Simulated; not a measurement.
# Stack of 1T-SnSSe under 1T-MgBr2, upper layer turned by 180° in a perpendicular field

What dipole does a perpendicular field induce in the stack of 1T-SnSSe under 1T-MgBr2, upper layer turned by 180°, and does the gap follow? A positive field points along +c.

Main program and level: unnamed code; plane-wave DFT, PBE-D3(BJ), built-in PAW.

## (1) The structure

The cell holds 6 atoms: 1 Se, 1 Sn, 1 S, 2 Br and 1 Mg. Cell: a = 3.833 Å, b = 3.833 Å, c = 46.224 Å, α = 90.0°, β = 90.0°, γ = 120.0°. Regions: layer 1: 1T-SnSSe, 3 atoms (1 Se, 1 Sn and 1 S); layer 2: 1T-MgBr2, 3 atoms (2 Br and 1 Mg). Vacuum lies along c.

## (2) Relaxation

The starting cell is a guess, so the in-plane lattice and the atoms are relaxed first, with the slab cut off from its images along the normal.

input.yaml

```yaml
crystal:
  lattice:
    - [3.8325, 0.0, 0.0]
    - [-1.91625, 3.31904236, 0.0]
    - [0.0, 0.0, 46.2240833837]
  atoms:
    - { symbol: Se, position: [0.6666666667, 0.3333333333, 0.4175312648] }
    - { symbol: Sn, position: [0.0, 0.0, 0.4424845737] }
    - { symbol: S, position: [0.3333333333, 0.6666666667, 0.4618343828] }
    - { symbol: Br, position: [0.6666666667, 0.3333333333, 0.5288989901] }
    - { symbol: Mg, position: [0.3333333333, 0.6666666667, 0.5556838626] }
    - { symbol: Br, position: [0.0, 0.0, 0.5824687352] }
  periodic: [true, true, false]
kpoints:
  mp_grid: { grid: [12, 12, 1] }
hamiltonian:
  xc: pbe
  dispersion: d3bj
scf:
  occupations: { method: fermi_dirac, width: 0.05 }
  convergence: { dr2_threshold: 1.0e-09 }
relax:
  f_tol: 0.004
  max_steps: 90
  cell: {}
output:
  write_potential: true
  write_density: true
  volumetric_format: npy
```

The run is started by

```sh
> dft run input.yaml --threads 2 --pin off --max-ram 3072MiB --backend cpu --events-out ev --progress --plain --runs-dir out
```

Numbers of over 12 decimals in the logs are rounded to 6 here.

The log of the run:

```text
Warning: relax.cell: scf.convergence.dr2_threshold = 1e-9 eV is looser than the 1.93169329576e-10 eV advised for a relaxation that steers and ends on the stress (1e-10 eV for each atom of the cell: 6, times the square of relax.cell.stress_2d_tol = 0.05 N/m over 17.6 Å (the atoms' height at the walk's start and 5 Å past either face), 2.837e-2 GPa, over a crystal's default 0.05). What an SCF threshold leaves in a stress goes as its square root, and in the free energy as the threshold itself, and one threshold admits the most on a small cell: [figures from the program's tests cut] Set scf.convergence.dr2_threshold to 1.93169329576e-10 eV or tighter. [rest of the remark cut]
Engine: dft, x86_64-unknown-linux-gnu
Pseudopotentials: kind: paw
Pseudopotential: Se, paw, valence charge 16, recommended cutoff 420 eV (normal), Se.paw
Pseudopotential: Sn, paw, valence charge 14, recommended cutoff 420 eV (normal), Sn.paw
Pseudopotential: S, paw, valence charge 6, recommended cutoff 420 eV (normal), S.paw
Pseudopotential: Br, paw, valence charge 7, recommended cutoff 420 eV (normal), Br.paw
Pseudopotential: Mg, paw, valence charge 10, recommended cutoff 420 eV (normal), Mg.paw
Functional definition: PBE
  parameter kappa = 0.804
  parameter beta = 0.066725
  exchange = pbe_x(kappa = kappa, mu = beta*pi^2/3)
  correlation = pbe_c(beta = beta)
Crystal: 6 atoms, lattice volume = 587.981 Å³
Basis set: ecut = 420 eV, 11459 PW (Γ), exchange–correlation on 54×54×640 points (8 copies of the dense FFT grid, shifted against one another)
Bands: 36, of which v1, the nominal top of the filled ones, is band 30 counted from 1 (29 counted from 0)
Symmetry: 6 space group operations
Space group: P3m1 (ITA 156), of the structure as read, at distance tolerance 8.4e-5 Å
k-points: 19 of 144 (time reversal used)
Non-local potential: Se, projectors of the file, l = 0: 2, l = 1: 2, l = 2: 3, l = 3: 1
Non-local potential: Sn, projectors of the file, l = 0: 2, l = 1: 2, l = 2: 2, l = 3: 2
Non-local potential: S, projectors of the file, l = 0: 2, l = 1: 2, l = 2: 2
Non-local potential: Br, projectors of the file, l = 0: 2, l = 1: 2, l = 2: 2
Non-local potential: Mg, projectors of the file, l = 0: 3, l = 1: 2, l = 2: 1
PAW form: soft (Blöchl's): semilocal exchange-correlation on the pseudo side does not see the compensation charge
PAW one-centre angular grid: Se, 590 points (default); XC on 64 Gauss nodes
PAW one-centre angular grid: Sn, 590 points (default); XC on 64 Gauss nodes
PAW one-centre angular grid: S, 110 points (default); XC on 64 Gauss nodes
PAW one-centre angular grid: Br, 110 points (default); XC on 64 Gauss nodes
PAW one-centre angular grid: Mg, 110 points (default); XC on 64 Gauss nodes
Initial density: superposition of atomic densities (neutral atoms: chi_scale 0, normalization atom), corrected by the library's trained network
Initial wavefunctions: pseudopotential atomic-orbital guess
Functional: x = pbe(κ = 0.804, μ = 0.219515), c = pbe(β = 0.066725)
SCF iter   1: F=—  HF=-19889.764776 eV  |F-HF|=—  |Δ(HF+E_count)|=         —  Δρ=1.56e-3  dr2=3.41e-2  ethr=1.77e-3  ⟨swp⟩=19.6  Hψ=5481  notcnv=0  defer=6
preconditioner: auto → Resta (q_TF=auto, 1.865 Å⁻¹)  ε∞=1.6  [insulator: Δε(μ)=1.016 eV  Ē_g=10.879 eV  σ=0.050 eV  W_gap=1.00  n_scr=26 (ndim 8)  ℏωp=8.7 eV  f_vac=0.753  D(μ)=0.00/eV (n_scr^D=0)  ε∞_Penn≈1.6  vacuum switching on, ρ_ref=8.6e-3 e/Å³]
SCF iter   2: F=—  HF=-19889.759365 eV  |F-HF|=—  |Δ(HF+E_count)|=   5.41e-3  Δρ=5.04e-4  dr2=3.12e-3  ethr=5.69e-5  ⟨swp⟩=3.9  Hψ=1758  notcnv=0  defer=30
SCF iter   3: F=—  HF=-19889.759286 eV  |F-HF|=—  |Δ(HF+E_count)|=   7.92e-5  Δρ=2.44e-4  dr2=1.50e-3  ethr=5.19e-6  ⟨swp⟩=3.6  Hψ=1436  notcnv=0  defer=30
SCF iter   4: F=—  HF=-19889.759233 eV  |F-HF|=—  |Δ(HF+E_count)|=   5.34e-5  Δρ=1.35e-4  dr2=2.50e-4  ethr=2.51e-6  ⟨swp⟩=2.8  Hψ=944  notcnv=0  defer=30
SCF iter   5: F=—  HF=-19889.759264 eV  |F-HF|=—  |Δ(HF+E_count)|=   3.07e-5  Δρ=7.54e-5  dr2=4.90e-5  ethr=4.16e-7  ⟨swp⟩=3.2  Hψ=1060  notcnv=0  defer=30
SCF iter   6: F=—  HF=-19889.759285 eV  |F-HF|=—  |Δ(HF+E_count)|=   2.11e-5  Δρ=2.42e-5  dr2=4.65e-6  ethr=8.17e-8  ⟨swp⟩=3.2  Hψ=1189  notcnv=0  defer=30
SCF iter   7: F=—  HF=-19889.759342 eV  |F-HF|=—  |Δ(HF+E_count)|=   5.76e-5  Δρ=5.90e-6  dr2=2.27e-7  ethr=7.74e-9  ⟨swp⟩=3.4  Hψ=1468  notcnv=0  defer=30
SCF iter   8: F=—  HF=-19889.759342 eV  |F-HF|=—  |Δ(HF+E_count)|=   1.96e-7  Δρ=1.80e-6  dr2=1.58e-8  ethr=3.79e-10  ⟨swp⟩=3.0  Hψ=1333  notcnv=0  defer=30
SCF iter   9: F=-19889.759343 eV  HF=-19889.759343 eV  |F-HF|=4.49e-9  |Δ(HF+E_count)|=   6.76e-8  Δρ=4.08e-7  dr2=9.05e-10  ethr=1.67e-12  ⟨swp⟩=11.6  Hψ=6579  notcnv=0
SCF 1 converged in 9 iterations: F = -19889.759343 eV  dr2 = 9.05e-10
  greatest PAW one-centre occupation: 1.000 electrons in one spin orbital (limit 2), on the Mg atom at site 4 (counted from 0), in its partial waves of l = 0
relax step   1: F+E_penalty+E_count = -19889.75934254 eV  Δ(F+E_penalty+E_count) = +0.000e0 eV  max|allowed force component| = 4.582e0 eV/Å  Δτ_max = 0.0000 Å  P = +19.523 N/m  Ω = 587.981 Å³  fix = [c, alpha, beta]  reactions: c +0.000 N/m  (9 SCF iters, accepted)
Crystal: 6 atoms, lattice volume = 597.407 Å³
Basis set: ecut = 420 eV, 11771 PW (Γ), exchange–correlation on 54×54×640 points (8 copies of the dense FFT grid, shifted against one another)
Initial density: handed on by an earlier stage of this run
Initial wavefunctions: those handed on with the density
iter 1 solved again at ethr=2.03e-4 eV; its pass at ethr=3.10e-3 eV (dr2=1.22e-1 eV) is discarded
SCF iter   1: F=—  HF=-19891.550109 eV  |F-HF|=—  |Δ(HF+E_count)|=         —  Δρ=3.79e-3  dr2=1.20e-1  ethr=2.03e-4  ⟨swp⟩=4.3  Hψ=5336  notcnv=0
preconditioner: auto → Resta (q_TF=auto, 1.860 Å⁻¹)  ε∞=1.7  [insulator: Δε(μ)=1.306 eV  Ē_g=10.517 eV  σ=0.050 eV  W_gap=1.00  n_scr=26 (ndim 8)  ℏωp=8.6 eV  f_vac=0.748  D(μ)=0.00/eV (n_scr^D=0)  ε∞_Penn≈1.7  vacuum switching on, ρ_ref=8.0e-3 e/Å³]
SCF iter   2: F=—  HF=-19891.526754 eV  |F-HF|=—  |Δ(HF+E_count)|=   2.34e-2  Δρ=1.91e-3  dr2=3.58e-2  ethr=2.01e-4  ⟨swp⟩=4.4  Hψ=1219  notcnv=0
SCF iter   3: F=—  HF=-19891.525771 eV  |F-HF|=—  |Δ(HF+E_count)|=   9.83e-4  Δρ=1.15e-3  dr2=3.17e-2  ethr=5.96e-5  ⟨swp⟩=4.4  Hψ=1441  notcnv=0  defer=2
SCF iter   4: F=—  HF=-19891.521740 eV  |F-HF|=—  |Δ(HF+E_count)|=   4.03e-3  Δρ=5.44e-4  dr2=1.07e-3  ethr=5.29e-5  ⟨swp⟩=2.9  Hψ=1029  notcnv=0  defer=18
[...]
relax step   4: F+E_penalty+E_count = -19892.46229699 eV  Δ(F+E_penalty+E_count) = -1.681e-1 eV  max|allowed force component| = 1.943e-1 eV/Å  Δτ_max = 0.1940 Å  P = -0.829 N/m  Ω = 588.505 Å³  energy of the carried Pulay correction = -3.250e-5 eV  fix = [c, alpha, beta]  reactions: c -0.000 N/m  (10 SCF iters, accepted)
[...]
relax step   5: F+E_penalty+E_count = -19892.52776815 eV  Δ(F+E_penalty+E_count) = -6.547e-2 eV  max|allowed force component| = 1.082e-1 eV/Å  Δτ_max = 0.1937 Å  P = -0.985 N/m  Ω = 583.396 Å³  energy of the carried Pulay correction = +2.855e-4 eV  fix = [c, alpha, beta]  reactions: c -0.000 N/m  (10 SCF iters, accepted)
[...]
relax step   6: F+E_penalty+E_count = -19892.54364228 eV  Δ(F+E_penalty+E_count) = -1.587e-2 eV  max|allowed force component| = 6.556e-2 eV/Å  Δτ_max = 0.0757 Å  P = -0.559 N/m  Ω = 576.839 Å³  energy of the carried Pulay correction = +6.977e-4 eV  fix = [c, alpha, beta]  reactions: c -0.000 N/m  (9 SCF iters, accepted)
[...]
relax step   7: F+E_penalty+E_count = -19892.54787867 eV  Δ(F+E_penalty+E_count) = -4.236e-3 eV  max|allowed force component| = 1.550e-1 eV/Å  Δτ_max = 0.0847 Å  P = -0.056 N/m  Ω = 570.707 Å³  energy of the carried Pulay correction = +1.087e-3 eV  fix = [c, alpha, beta]  reactions: c -0.000 N/m  (10 SCF iters, accepted)
[...]
relax step   8: F+E_penalty+E_count = -19892.54877108 eV  Δ(F+E_penalty+E_count) = -8.924e-4 eV  max|allowed force component| = 3.707e-3 eV/Å  Δτ_max = 0.0117 Å  P = -0.033 N/m  Ω = 570.539 Å³  energy of the carried Pulay correction = +1.098e-3 eV  fix = [c, alpha, beta]  reactions: c -0.000 N/m  (8 SCF iters, accepted)
[...]
relax step   9: F+E_penalty+E_count = -19892.54879051 eV  Δ(F+E_penalty+E_count) = -1.944e-5 eV  max|allowed force component| = 2.893e-3 eV/Å  Δτ_max = 0.0032 Å  P = -0.022 N/m  Ω = 570.450 Å³  energy of the carried Pulay correction = +1.104e-3 eV  fix = [c, alpha, beta]  reactions: c -0.000 N/m  (7 SCF iters, accepted)
Initial wavefunctions: pseudopotential atomic-orbital guess (no wavefunctions were taken with the density)
iter 1 solved again at ethr=8.64e-7 eV; its pass at ethr=3.10e-3 eV (dr2=5.18e-4 eV) is discarded
SCF iter   1: F=—  HF=-19892.548141 eV  |F-HF|=—  |Δ(HF+E_count)|=         —  Δρ=1.21e-5  dr2=1.28e-7  ethr=8.64e-7  ⟨swp⟩=5.4  Hψ=7741  notcnv=0
eigensolver tolerance schedule: the retry pair's looser diagonalisation over-reported the residual by 4049.47 of it (diagonalisation noise at an unbounded share of the residual, at the tolerance the schedule requests for it); recorded, not acted on — ethr = c·dr2/N_el stays at c = 1.0e-1
SCF iter   2: F=—  HF=-19892.548136 eV  |F-HF|=—  |Δ(HF+E_count)|=   5.01e-6  Δρ=6.07e-6  dr2=4.52e-8  ethr=2.13e-10  ⟨swp⟩=5.1  Hψ=2382  notcnv=0
SCF iter   3: F=—  HF=-19892.548136 eV  |F-HF|=—  |Δ(HF+E_count)|=   1.21e-7  Δρ=2.19e-6  dr2=9.36e-8  ethr=7.53e-11  ⟨swp⟩=3.3  Hψ=1356  notcnv=0
SCF iter   4: F=—  HF=-19892.548136 eV  |F-HF|=—  |Δ(HF+E_count)|=  4.77e-10  Δρ=1.26e-6  dr2=3.30e-8  ethr=7.53e-11  ⟨swp⟩=2.2  Hψ=833  notcnv=0
SCF iter   5: F=—  HF=-19892.548136 eV  |F-HF|=—  |Δ(HF+E_count)|=  2.04e-10  Δρ=5.17e-7  dr2=2.10e-9  ethr=5.50e-11  ⟨swp⟩=1.7  Hψ=725  notcnv=0
SCF iter   6: F=-19892.548136 eV  HF=-19892.548136 eV  |F-HF|=4.07e-10  |Δ(HF+E_count)|=  8.95e-10  Δρ=1.17e-7  dr2=9.38e-11  ethr=1.67e-12  ⟨swp⟩=15.8  Hψ=5443  notcnv=0
SCF 10 converged in 6 iterations: F = -19892.548136 eV  dr2 = 9.38e-11
relax step  10: F+E_penalty+E_count = -19892.54813593 eV  Δ(F+E_penalty+E_count) = +6.546e-4 eV  max|allowed force component| = 2.619e-3 eV/Å  Δτ_max = 0.0000 Å  P = -0.041 N/m  Ω = 570.450 Å³  fix = [c, alpha, beta]  reactions: c -0.000 N/m  stress off target by 4.10e-2 N/m on what of the cell is left free  SCF on the basis re-selected at this cell (its energy is not comparable with the rows above)  (6 SCF iters)
basis re-selected at this cell: Δ(F+E_penalty+E_count) = +6.546e-4 eV, ΔP = -0.019 N/m vs the last step (what re-selecting the basis moved, of the pressure what is left beyond the Pulay correction that the steps carried, after the strain that the cell walked since its last selection, with what the two solves' SCF thresholds leave and, on support functions, any second-order correction that the steps lacked; it is no m [...]
WARN: The output density's exchange-correlation potential varies sharply where the density is thin. Do not read a vacuum level from v_tot or v_xc, or from such a field of the output density. On a cell that repeats whose density bears no net charge and no dipole along the vacuum's axis use v_es (v_loc + v_h of the components); under efield.dipole_correction with no amplitude use v_es + v_field, which holds any externa [...]
SCF converged after 6 iterations
Free energy (F): -19892.548136 eV
Harris-Foulkes:  -19892.548136 eV  (|F-HF|=4.07e-10)
Internal energy: -19892.548132 eV  (E = F + TS)
E sigma→0 (E₀):  -19892.548134 eV
Entropy (-TS):   -0.000004 eV (-0.001 meV/atom)
Fermi energy:    -5.648358 eV
--- Per-component energies (eV) ---
  E_band       = -1614.810817
  E_kinetic    = 756.251473
  E_local      = -207791.504810  (includes V_loc(G=0)·N_el)
  E_nonlocal   = -361.639373
  E_hartree    = 103254.602189
  E_xc         = -1140.836411
  E_vxc        = -525.286929  (∫ρ·V_xc dr)
  E_paw        = -11439.516258  (= ΣΔE_a)
  E_vpaw       = -201.834528  (= ΣTr[D̂ρ^β])
  E_aug_tail   = -0.000617  (compensation charges beyond the density's cutoff)
  E_ewald      = 96831.635332
  E_disp       = -1.539658  (pairwise vdW)
  E_smearing   = -0.000004  (= −TS)
  E_closure    = 0.000000  (closes the sum)
  Σ components = -19892.548136   (vs F -19892.548136, Δ=0.00e0)
--- Forces (eV/Å), atoms counted from 1 ---
  atom   1  Se     0.00000000    -0.00000000     0.00165032
  atom   2  Sn     0.00000000     0.00000000     0.00167451
  atom   3  S      0.00000000     0.00000000    -0.00261948
  atom   4  Br     0.00000000     0.00000000     0.00155872
  atom   5  Mg     0.00000000    -0.00000000     0.00017839
  atom   6  Br     0.00000000    -0.00000000    -0.00244307
  max |Σ_I F_I| component: 6.06e-7 eV/Å
--- 2D stress c σ (N/m, compression-positive) ---
       -0.041007       0.000000      -0.000000
        0.000000      -0.041007       0.000000
       -0.000000       0.000000      -0.000000
  P = ½ c Tr σ = -0.0410 N/m
--- Band table (eV; the first three rows and the last of 19) ---
  k-point 0: bands = [... 26 lower, -7.0922, -7.0281, -6.1735, -6.1735, -4.4421, -2.8966, -2.0699, -1.3732, ... 2 higher]
  k-point 1: bands = [... 26 lower, -7.1729, -6.9878, -6.6018, -6.1819, -4.1203, -2.4742, -1.8554, -1.4413, ... 2 higher]
  k-point 2: bands = [... 26 lower, -7.3847, -7.2675, -6.9159, -6.2389, -3.8692, -2.1139, -1.3015, -1.0075, ... 2 higher]
  k-point 18: bands = [... 26 lower, -8.0046, -7.9397, -7.1186, -6.9230, -4.1411, -0.9649, -0.5787, -0.4844, ... 2 higher]
  the weakly bound empty levels are not read free of the cell's end (no_gap_told)
--- Relaxed structure (9 steps of the walk, 9 accepted, 1 SCFs on fresh bases) ---
  F+E_penalty+E_count = -19892.54813593 eV   max|allowed force component| = 2.619e-3 eV/Å   (the final SCF, on the basis selected at the relaxed cell)
  cell:  # Å, volume = 570.4496 Å³
    - [3.774932, 0, 0]
    - [-1.887466, 3.269187, 0]
    - [0, 0, 46.2240833837]
  atoms:
    - { symbol: Se, position: [0.666667, 0.333333, 0.398058] }
    - { symbol: Sn, position: [-2.1406141938977252e-17, 0, 0.432893] }
    - { symbol: S, position: [0.333333, 0.666667, 0.464272] }
    - { symbol: Br, position: [0.666667, 0.333333, 0.531467] }
    - { symbol: Mg, position: [0.333333, 0.666667, 0.564517] }
    - { symbol: Br, position: [3.3980001202076434e-17, 0, 0.597694] }
```

Wall time 9.5 min (2 threads of Intel Xeon at 2.50GHz (Skylake/Cascade Lake), shared host); peak memory 0.96 GiB.

Relaxation path:

| step | energy less that of the first step (eV) | largest force component (eV/Å) | volume (Å³) |
| --- | --- | --- | --- |
| 1 | 0.0000 | 4.5822 | 587.98 |
| 2 | -1.7627 | 2.7914 | 597.41 |
| 3 | -2.5349 | 0.7698 | 594.78 |
| 4 | -2.7030 | 0.1943 | 588.51 |
| 5 | -2.7684 | 0.1082 | 583.40 |
| 6 | -2.7843 | 0.0656 | 576.84 |
| 7 | -2.7885 | 0.1550 | 570.71 |
| 8 | -2.7894 | 0.0037 | 570.54 |
| 9 | -2.7894 | 0.0029 | 570.45 |
| 10* | -2.7888 | 0.0026 | 570.45 |

Relaxation steps marked * repeat the geometry before them on a plane-wave basis chosen anew for their cell, so energy and pressure can jump there.

Forces are held to the 6 operations that the run works with; a distortion that breaks them can't arise in this run.

| cell as run | before | after | change |
| --- | --- | --- | --- |
| a (Å) | 3.833 | 3.775 | -1.5 % |
| b (Å) | 3.833 | 3.775 | -1.5 % |

The atoms that moved most (Å, along periodic axes as changes of fractional coordinates times the final cell, across vacuum about the mean position):

| atom | dx | dy | dz | length |
| --- | --- | --- | --- | --- |
| Se1 | 0.000 | 0.000 | -0.900 | 0.900 |
| Br6 | 0.000 | 0.000 | 0.704 | 0.704 |
| Sn2 | 0.000 | 0.000 | -0.443 | 0.443 |
| Mg5 | 0.000 | 0.000 | 0.408 | 0.408 |
| Br4 | 0.000 | 0.000 | 0.119 | 0.119 |
| S3 | 0.000 | 0.000 | 0.113 | 0.113 |

The relaxed structure:

```xyz
6
Lattice="3.7749 0.0000 0.0000 -1.8875 3.2692 0.0000 0.0000 0.0000 46.2241" Properties=species:S:1:pos:R:3
Se    1.8875    1.0897   18.3999
Sn    0.0000    0.0000   20.0101
S     0.0000    2.1795   21.4605
Br    1.8875    1.0897   24.5666
Mg    0.0000    2.1795   26.0943
Br    0.0000    0.0000   27.6279
```

The lattice constant a goes from 3.833 to 3.775 Å.

(Part 1 of 2 ends here.)

[Logs are printed without paths, hosts, clocks, repeated set-up lines and the standing remarks that a program may print on its own settings, such as how far it seeks lower states.]

[Hosts, paths, dates, database ids (printed as entryN), source tags and the programs' standing remarks are cut or masked in the printed files.]

[Maps of the electrostatic potential energy from the program leave out the sawtooth potential of an applied field or a dipole correction, so their vacuum need not be flat; planar profiles and work functions include it.]
